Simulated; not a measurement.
# What other settings do to the phonons of (TiN)2(TiC)2 [001] superlattice, started as rocksalt type

Which inputs matter for the phonons of (TiN)2(TiC)2 [001] superlattice, started as rocksalt type, and which break the run?

Main program and level: unnamed code; DFT LDA, scalar-relativistic, plane waves, PAW.

The structure was built from a prototype and need not be the compound's stable phase.

### Step 1. Starting point

It takes space group P4/nmm (No. 129, tetragonal). Conventional cell: a = 2.978 Å, b = 2.978 Å, c = 8.451 Å, α = 90.00°, β = 90.00°, γ = 90.00°. Nearest to C lie 6 Ti at 2.06 to 2.13 Å. Nearest to N lie 6 Ti at 2.11 to 2.14 Å. Nearest to Ti lie 1 C at 2.06 Å and 5 N at 2.11 to 2.13 Å. Nearest to Ti lie 5 C at 2.11 to 2.13 Å and 1 N at 2.14 Å. Farther neighbours and most contacts between anions are not listed.

### Step 2. Modes at Γ

The cell comes from relaxations at this level that are not shown. The zone centre is the only wavevector solved here; it holds the modes that light can see, as far as symmetry allows. No field response is asked, since the mesh shows no gap.

Contents of input.yaml:

```yaml
crystal:
  lattice:
    - [2.1059661234, 2.1059661234, 0.0]
    - [-2.1059661234, 2.1059661234, 0.0]
    - [0.0, 0.0, 8.4509059712]
  atoms:
    - { symbol: C, position: [0.5, 0.5, 0.4973103137] }
    - { symbol: C, position: [0.0, 0.0, 0.7526896863] }
    - { symbol: "N", position: [0.5, 0.5, 0.0023138956] }
    - { symbol: "N", position: [0.0, 0.0, 0.2476861044] }
    - { symbol: Ti, position: [0.0, 0.0, -0.0040174975] }
    - { symbol: Ti, position: [0.5, 0.5, 0.2540174975] }
    - { symbol: Ti, position: [0.0, 0.0, 0.5004900959] }
    - { symbol: Ti, position: [0.5, 0.5, 0.7495099041] }
kpoints:
  mp_grid: { grid: [12, 12, 4] }
hamiltonian:
  xc: lda
scf:
  occupations: { method: methfessel_paxton, width: 0.15 }
output:
  eigenvalues: true
phonons:
  method: dfpt
```

Run with:

```bash
$ dft run input.yaml --threads 8 --pin off --max-ram 14336MiB --backend cpu --events-out ev --progress --plain --runs-dir out
```

Numbers of over 12 decimals in the logs are rounded to 6 here.

The program printed:

```text
zone centre: on kpoints.mp_grid the ground state, and the responses unless they are solved on pairs of k-points, stand on 129 of the mesh's 576 k-points, reduced under 4 symmetry operations, with k and −k counted as one. Each operation leaves every solved displacement unchanged or reverses it
Engine: dft, aarch64-unknown-linux-gnu
Pseudopotentials: kind: paw
Pseudopotential: C, paw, valence charge 4, recommended cutoff 420 eV (normal), C.paw
Pseudopotential: N, paw, valence charge 5, recommended cutoff 420 eV (normal), N.paw
Pseudopotential: Ti, paw, valence charge 12, recommended cutoff 420 eV (normal), Ti.paw
Functional definition: SPW92
  exchange = slater_x
  correlation = pw_c
Crystal: 8 atoms, lattice volume = 74.961 Å³
Basis set: ecut = 420 eV, 1401 PW (Γ), exchange–correlation on 40×40×120 points (8 copies of the dense FFT grid, shifted against one another)
Bands: 41, of which v1, the nominal top of the filled ones, is band 33 counted from 1 (32 counted from 0)
Symmetry: 16 space group operations
k-points: 129 of 576 (irreducible under 4 space group operations, time reversal used)
Non-local potential: C, projectors of the file, l = 0: 2, l = 1: 2, l = 2: 1
Non-local potential: N, projectors of the file, l = 0: 2, l = 1: 2, l = 2: 1
Non-local potential: Ti, projectors of the file, l = 0: 3, l = 1: 2, l = 2: 3, l = 3: 1
PAW form: soft (Blöchl's): semilocal exchange-correlation on the pseudo side does not see the compensation charge
PAW frozen core: C, regenerated for the run's functional, and the local potential with it (the file was generated under x = pbe(κ = 0.804, μ = 0.219515), c = pbe(β = 0.066725))
PAW frozen core: N, regenerated for the run's functional, and the local potential with it (the file was generated under x = pbe(κ = 0.804, μ = 0.219515), c = pbe(β = 0.066725))
PAW frozen core: Ti, regenerated for the run's functional, and the local potential with it (the file was generated under x = pbe(κ = 0.804, μ = 0.219515), c = pbe(β = 0.066725))
PAW one-centre angular grid: C, 110 points (default); XC on 64 Gauss nodes
PAW one-centre angular grid: N, 110 points (default); XC on 64 Gauss nodes
PAW one-centre angular grid: Ti, 590 points (default); XC on 64 Gauss nodes
Initial density: superposition of atomic densities (neutral atoms: chi_scale 0, normalization atom), corrected by the library's trained network
Initial wavefunctions: pseudopotential atomic-orbital guess
Functional: x = slater, c = lda
SCF iter   1: F=—  HF=-11046.946999 eV  |F-HF|=—  |Δ(HF+E_count)|=         —  Δρ=1.17e-2  dr2=1.43e-1  ethr=1.77e-3  ⟨swp⟩=4.0  Hψ=19420  notcnv=0
preconditioner: auto → Kerker (q_TF=auto, 2.671 Å⁻¹)  [metal: Δε(μ)=0.012 eV  Ē_g=7.672 eV  σ=0.150 eV  W_gap=0.07  n_scr=26 (ndim 8)  ℏωp=25.0 eV  f_vac=0.000  D(μ)=2.90/eV (n_scr^D=26)]
SCF iter   2: F=—  HF=-11046.925898 eV  |F-HF|=—  |Δ(HF+E_count)|=   2.11e-2  S|Δr|=    0.00e0  Δρ=5.04e-3  dr2=2.98e-2  ethr=2.17e-4  ⟨swp⟩=1.2  Hψ=6341  notcnv=0
SCF iter   3: F=—  HF=-11046.921691 eV  |F-HF|=—  |Δ(HF+E_count)|=   4.21e-3  S|Δr|=    0.00e0  Δρ=1.19e-3  dr2=2.55e-3  ethr=4.51e-5  ⟨swp⟩=2.0  Hψ=6204  notcnv=0
SCF iter   4: F=—  HF=-11046.921411 eV  |F-HF|=—  |Δ(HF+E_count)|=   2.79e-4  S|Δr|=    0.00e0  Δρ=2.94e-4  dr2=2.48e-4  ethr=3.86e-6  ⟨swp⟩=2.1  Hψ=6153  notcnv=0
SCF iter   5: F=—  HF=-11046.921380 eV  |F-HF|=—  |Δ(HF+E_count)|=   3.15e-5  S|Δr|=    0.00e0  Δρ=1.21e-4  dr2=4.40e-5  ethr=3.76e-7  ⟨swp⟩=2.0  Hψ=6168  notcnv=0
SCF iter   6: F=—  HF=-11046.921372 eV  |F-HF|=—  |Δ(HF+E_count)|=   7.72e-6  S|Δr|=    0.00e0  Δρ=2.95e-5  dr2=2.11e-6  ethr=6.66e-8  ⟨swp⟩=2.0  Hψ=6299  notcnv=0
SCF iter   7: F=—  HF=-11046.921372 eV  |F-HF|=—  |Δ(HF+E_count)|=   1.12e-7  S|Δr|=    0.00e0  Δρ=8.20e-6  dr2=8.10e-8  ethr=3.20e-9  ⟨swp⟩=2.1  Hψ=7080  notcnv=0
SCF iter   8: F=—  HF=-11046.921372 eV  |F-HF|=—  |Δ(HF+E_count)|=   7.29e-9  S|Δr|=    0.00e0  Δρ=2.03e-6  dr2=4.53e-9  ethr=1.23e-10  ⟨swp⟩=2.1  Hψ=6894  notcnv=0
SCF iter   9: F=—  HF=-11046.921372 eV  |F-HF|=—  |Δ(HF+E_count)|=  5.82e-10  S|Δr|=    0.00e0  Δρ=3.76e-7  dr2=1.23e-10  ethr=6.87e-12  ⟨swp⟩=2.0  Hψ=6555  notcnv=0
SCF iter  10: F=-11046.921372 eV  HF=-11046.921372 eV  |F-HF|=9.09e-12  |Δ(HF+E_count)|=  2.36e-11  S|Δr|=    0.00e0  Δρ=7.78e-8  dr2=9.07e-12  ethr=1.00e-12  ⟨swp⟩=9.9  Hψ=23092  notcnv=0
SCF 1 converged in 10 iterations: F = -11046.921372 eV  dr2 = 9.07e-12
  greatest PAW one-centre occupation: 0.999 electrons in one spin orbital (limit 2), on the Ti atom at site 5 (counted from 0), in its partial waves of l = 0
DFPT response loops at Γ: preconditioner auto → Kerker (q_TF=auto, 2.671 Å⁻¹) (partly filled bands, converged f_vac=0.000); β = 1.00, the filter's whole step (`scf.mixing.beta` (0.50) is not read by the response loops under this deck's `scf.mixing.preconditioner`; to damp them name `kerker` or `kerker_dos`, under which they read `scf.mixing.beta`, and type it under 1.00, their step now; both keys bind the ground state too); Broyden in place of MSR1
SCF converged after 10 iterations
Stability not checked: this state was not tested for a lower state beside it, because cold or Methfessel-Paxton smearing, or corrected tetrahedra, fill the levels in a way that the test cannot read (fill_not_monotonic; see scf.lower_state_search)
Free energy (F): -11046.921372 eV
Harris-Foulkes:  -11046.921372 eV  (|F-HF|=9.09e-12)
Internal energy: -11046.917239 eV  (E = F + TS)
E sigma→0 (E₀):  -11046.920339 eV
Entropy (-TS):   -0.004133 eV (-0.517 meV/atom)
Fermi energy:    16.583319 eV
Step filling:    the computed levels leave a gap of 0.0030 eV = 0.0 smearing widths at the electron count; against every level under it full and every level over it empty, smearing changes F+E_penalty+E_count by -2.311 meV and its σ→0 estimate by -1.277 meV
--- Per-component energies (eV) ---
  E_band       = -359.762318
  E_kinetic    = 1547.368853
  E_local      = -3033.888560  (includes V_loc(G=0)·N_el)
  E_nonlocal   = 186.850153
  E_hartree    = 1224.249207
  E_xc         = -612.829547
  E_vxc        = -772.719524  (∫ρ·V_xc dr)
  E_paw        = -4411.671102  (= ΣΔE_a)
  E_vpaw       = -735.872217  (= ΣTr[D̂ρ^β])
  E_aug_tail   = 0.000563  (compensation charges beyond the density's cutoff)
  E_ewald      = -5948.586361
  E_core_change = 1.589554  (= ΣΔE_core)
  E_smearing   = -0.004133  (= −TS)
  E_closure    = -0.000000  (closes the sum)
  Σ components = -11046.921372   (vs F -11046.921372, Δ=0.00e0)
--- Band table (eV; the first three rows and the last of 129) ---
  k-point 0: bands = [... 29 lower, 15.0998, 15.8251, 15.8251, 16.3112, 16.4689, 16.5521, 16.5521, 16.5828, ... 4 higher]
  k-point 1: bands = [... 29 lower, 15.2485, 15.4590, 15.7682, 15.7682, 16.1490, 16.1490, 16.3625, 17.1692, ... 4 higher]
  k-point 2: bands = [... 29 lower, 14.3081, 15.6901, 15.6901, 15.7480, 16.0341, 16.0341, 16.1910, 17.5584, ... 4 higher]
  k-point 128: bands = [... 29 lower, 13.1493, 14.2984, 14.2984, 15.8120, 15.8120, 17.1740, 17.1740, 19.2175, ... 4 higher]
--- Phonons (Γ-DFPT): 8 representative perturbations + reference, on 129 of 576 k-points (Σ response iterations 25) ---
  k mesh reduced under 4 symmetry operations, with k and −k counted as one. Each operation leaves every solved displacement unchanged or reverses it
  ASR residual: 2.468e-5 → 0.000e0 eV/Å²; symmetrization residual: 3.162e-6 eV/Å²
  ASR residual per site (eV/Å²): 2.35e-5 2.35e-5 7.10e-6 7.10e-6 1.21e-5 1.21e-5 2.47e-5 2.47e-5
  Γ frequencies (cm⁻¹): 0.00 0.00 0.00 199.07 199.07 217.43 217.43 284.34 297.67 297.67 297.81 368.52 491.42 491.42 516.34 516.34 551.01 570.33 606.08 610.14 610.14 634.04 634.04 654.98
  non-analytic LO–TO correction: not included (Born effective charges unavailable; polar crystals: no LO–TO splitting at Γ)
```

Wall time 53 s (8 threads of Arm Neoverse V2, shared host); peak memory 1.8 GiB.

The column dr2 measures how far the density is from self-consistency, as an energy; F and HF (Harris–Foulkes) agree once it is small.

Numbers from this step:

* volume per atom: 9.370 Å³
* gap on the k-mesh: 0 eV
* sum-rule residual before enforcement: 2.47e-5 eV/Å²
* point group: 4/mmm
* highest optical mode at the zone centre (no LO-TO term): 655.0 cm⁻¹
* lowest optical zone-centre mode: 199.1 cm⁻¹

Patterns of degenerate modes are one choice out of their space. Modes at Γ, with each element's share of the kinetic energy:

| mode | frequency (cm⁻¹) | symmetry | C % | N % | Ti % |
| --- | --- | --- | --- | --- | --- |
| 1 | 0.0 | acoustic | 10 | 12 | 79 |
| 2 | 0.0 | acoustic | 10 | 12 | 79 |
| 3 | 0.0 | acoustic | 10 | 12 | 79 |
| 4 | 199.1 | Eg | 5 | 8 | 87 |
| 5 | 199.1 | Eg | 5 | 8 | 87 |
| 6 | 217.4 | Eu | 6 | 7 | 87 |
| 7 | 217.4 | Eu | 6 | 7 | 87 |
| 8 | 284.3 | A1g | 2 | 2 | 96 |
| 9 | 297.7 | Eg | 2 | 1 | 96 |
| 10 | 297.7 | Eg | 2 | 1 | 96 |
| 11 | 297.8 | A2u | 0 | 3 | 97 |
| 12 | 368.5 | A1g | 0 | 0 | 100 |
| 13 | 491.4 | Eu | 0 | 82 | 18 |
| 14 | 491.4 | Eu | 0 | 82 | 18 |
| 15 | 516.3 | Eg | 0 | 91 | 9 |
| 16 | 516.3 | Eg | 0 | 91 | 9 |
| 17 | 551.0 | A2u | 9 | 69 | 22 |
| 18 | 570.3 | A1g | 6 | 93 | 1 |
| 19 | 606.1 | A2u | 81 | 16 | 3 |
| 20 | 610.1 | Eg | 92 | 0 | 8 |
| 21 | 610.1 | Eg | 92 | 0 | 8 |
| 22 | 634.0 | Eu | 83 | 0 | 17 |
| 23 | 634.0 | Eu | 83 | 0 | 17 |
| 24 | 655.0 | A1g | 92 | 5 | 3 |

Displacements in mode 5 (199.1 cm⁻¹), the largest set to 1:
```
C1   0.66 -0.01  0.00
C2  -0.66  0.01  0.00
N3  -0.74  0.01  0.00
N4   0.74 -0.01  0.00
Ti5 -1.00  0.01  0.00
Ti6  1.00 -0.01  0.00
Ti7  0.87 -0.01  0.00
Ti8 -0.87  0.01  0.00
```

Displacements in mode 15 (516.3 cm⁻¹), the largest set to 1:
```
C1   0.03  0.00  0.00
C2  -0.03  0.00  0.00
N3   1.00  0.05  0.00
N4  -1.00 -0.05  0.00
Ti5 -0.16 -0.01  0.00
Ti6  0.16  0.01  0.00
Ti7  0.06  0.00  0.00
Ti8 -0.06  0.00  0.00
```

Before it was imposed, the acoustic sum rule was missed by 2.5e-5 eV/Å². Small misses are needed for a sound result but don't prove that mesh and cutoff are converged. The lowest optical mode is real, 199 cm⁻¹.

### Step 3. Test: a larger cell

The change under test: a larger cell. A larger cell should soften most modes. Against the base run the input also has a 2×2×1 q mesh and a cap on SCF iterations.

input.yaml, as its differences from that of step 2:

```diff
@@ -2,5 +2,5 @@
   lattice:
-    - [2.1059661234, 2.1059661234, 0.0]
-    - [-2.1059661234, 2.1059661234, 0.0]
-    - [0.0, 0.0, 8.4509059712]
+    - [2.2323240908, 2.2323240908, 0.0]
+    - [-2.2323240908, 2.2323240908, 0.0]
+    - [0.0, 0.0, 8.9579603295]
   atoms:
@@ -20,2 +20,3 @@
   occupations: { method: methfessel_paxton, width: 0.15 }
+  max_iter: 60
 output:
@@ -24 +25,9 @@
   method: dfpt
+  qmesh: [2, 2, 1]
+  temperatures: { t_max: 1000, t_step: 50 }
+  qpath:
+    path:
+      - [[0.0, 0.0, 0.0], [0.0, 0.5, 0.0], [0.5, 0.5, 0.0], [0.0, 0.0, 0.0], [0.0, 0.0, 0.5], [0.0, 0.5, 0.5], [0.5, 0.5, 0.5], [0.0, 0.0, 0.5]]
+      - [[0.0, 0.5, 0.0], [0.0, 0.5, 0.5]]
+      - [[0.5, 0.5, 0.0], [0.5, 0.5, 0.5]]
+    npoints: 10
```

The program printed:

```text
[...]
Crystal: 8 atoms, lattice volume = 89.280 Å³
Basis set: ecut = 420 eV, 1717 PW (Γ), exchange–correlation on 48×48×120 points (8 copies of the dense FFT grid, shifted against one another)
Bands: 41, of which v1, the nominal top of the filled ones, is band 33 counted from 1 (32 counted from 0)
Symmetry: 16 space group operations
k-points: 84 of 576
[...]
SCF iter   1: F=—  HF=-11045.052517 eV  |F-HF|=—  |Δ(HF+E_count)|=         —  Δρ=1.19e-2  dr2=2.41e-1  ethr=1.77e-3  ⟨swp⟩=4.0  Hψ=12618  notcnv=0
[...]
SCF iter  11: F=-11045.019935 eV  HF=-11045.019935 eV  |F-HF|=0.00e0  |Δ(HF+E_count)|=  7.28e-12  S|Δr|=    0.00e0  Δρ=4.60e-8  dr2=2.17e-12  ethr=1.00e-12  ⟨swp⟩=9.4  Hψ=14659  notcnv=0
SCF 1 converged in 11 iterations: F = -11045.019935 eV  dr2 = 2.17e-12
[...]
phonons: the bands overlap, so this run is a metal and interpolates without the dipole-dipole term. If the crystal is really an insulator or semiconductor, its LO-TO splitting is missing
NSCF: frozen V_eff on 84 k-points
[...]
DFPT response loops at q = (0, 0, 0) (fractional): preconditioner auto → Kerker (q_TF=auto, 2.594 Å⁻¹) (partly filled bands, converged f_vac=0.000); β = 1.00, the filter's whole step (`scf.mixing.beta` (0.50) is not read by the response loops under this deck's `scf.mixing.preconditioner`; to damp them name `kerker` or `kerker_dos`, under which they read `scf.mixing.beta`, and type it under 1.00, their step now; both keys bind the ground state too); Broyden in place of MSR1
[...]
SCF converged after 11 iterations
[...]
Free energy (F): -11045.019935 eV
[...]
Internal energy: -11045.017193 eV  (E = F + TS)
E sigma→0 (E₀):  -11045.019250 eV
Entropy (-TS):   -0.002743 eV (-0.343 meV/atom)
Fermi energy:    13.481897 eV
[...]
--- Band table (eV; the first three rows and the last of 84) ---
  k-point 0: bands = [... 29 lower, 12.3689, 12.7480, 12.7480, 13.2192, 13.4122, 13.4523, 13.4523, 13.4582, ... 4 higher]
  k-point 1: bands = [... 29 lower, 12.3156, 12.6371, 12.7352, 12.7352, 13.0694, 13.0694, 13.3366, 13.9458, ... 4 higher]
  k-point 2: bands = [... 29 lower, 11.7395, 12.7175, 12.7175, 12.8478, 12.9275, 12.9275, 13.2187, 14.2167, ... 4 higher]
  k-point 83: bands = [... 29 lower, 10.4688, 11.4228, 11.4228, 12.8671, 12.8671, 13.9128, 13.9128, 15.4459, ... 4 higher]
--- Phonons (Γ-DFPT): 8 representative perturbations + reference (Σ response iterations 27) ---
  ASR residual: 2.121e-5 → 0.000e0 eV/Å²; symmetrization residual: 4.988e-6 eV/Å²
[...]
--- Phonons (arbitrary-q DFPT): 3 irreducible q on the 2×2×1 mesh ---
  q = [0.0000, 0.0000, 0.0000] (star 1, of the zone-centre solve; hermiticity 1.07e-6, symmetrization 5.33e-13): -0.00 0.00 0.00 144.29 165.30 165.30 178.28 180.57 180.57 207.31 207.31 223.54 291.69 291.69 343.44 343.44 373.99 453.25 453.25 457.93 459.77 462.17 462.17 514.76
  q = [0.0000, -0.5000, 0.0000] (star 2, 8 solved perturbations in 1476 linear systems a pass and spin channel, the states on 222 of 576 k-point pairs; hermiticity 3.93e-7, symmetrization 7.31e-13): -30.78 -30.78 126.16 126.16 162.50 162.50 204.78 204.78 243.17 243.17 340.94 340.94 370.97 370.97 377.19 377.19 418.92 418.92 485.53 485.53 492.32 492.32 594.99 594.99
[...]
sum rule: each row above includes the acoustic sum rule's correction from the zone centre's row sums; it moved no ω² by more than (0.69 cm⁻¹)²
  mesh force constants: q→R imaginary residual 0.00e0; ASR residual 2.121e-5 → 0.000e0 eV/Å²; symmetrization residual 8.882e-15 eV/Å²
  interpolated dispersion: 93 rows × 24 modes
  density of states and harmonic sums: on the 20×20×7 q-mesh, interpolated from the force constants of a 2×2×1 supercell (no non-analytic term)
  largest difference from the sums on the solved wave vectors: F 3.29e-1 eV, S 4.73e-4 and C_V 1.45e-4 eV/K
  zero-point energy: 0.468073 eV/cell   skipped modes (ω ≤ 0): 32, of them read as no rigid motion or as one in doubt: 29 (7.143e-2 modes/cell left out, lowest -40.82 cm⁻¹)   left out of the sums: 3.02e-3 of the cell's modes: C_V's classical limit lies that fraction below 3 k_B per atom; for a crystal, a wire or a layer, F and S can be off by more, and a phonons.interpolated_qmesh denser along its periods is the remedy for the sampling
```

The job ended after 3.3 min (8 threads; peak memory 2.5 GiB).

The run finished. A setting was moved off its sound value on purpose, so it serves as a test and not as the result.

The fault put into the input: a cell 6 % too long on each side.

[end of part 1 of 2]

[Logs are printed without paths, hosts, clocks, repeated set-up lines and the standing remarks that a program may print on its own settings, such as how far it seeks lower states.]

[Hosts, paths, dates, database ids (printed as entryN), source tags and the programs' standing remarks are cut or masked in the printed files.]
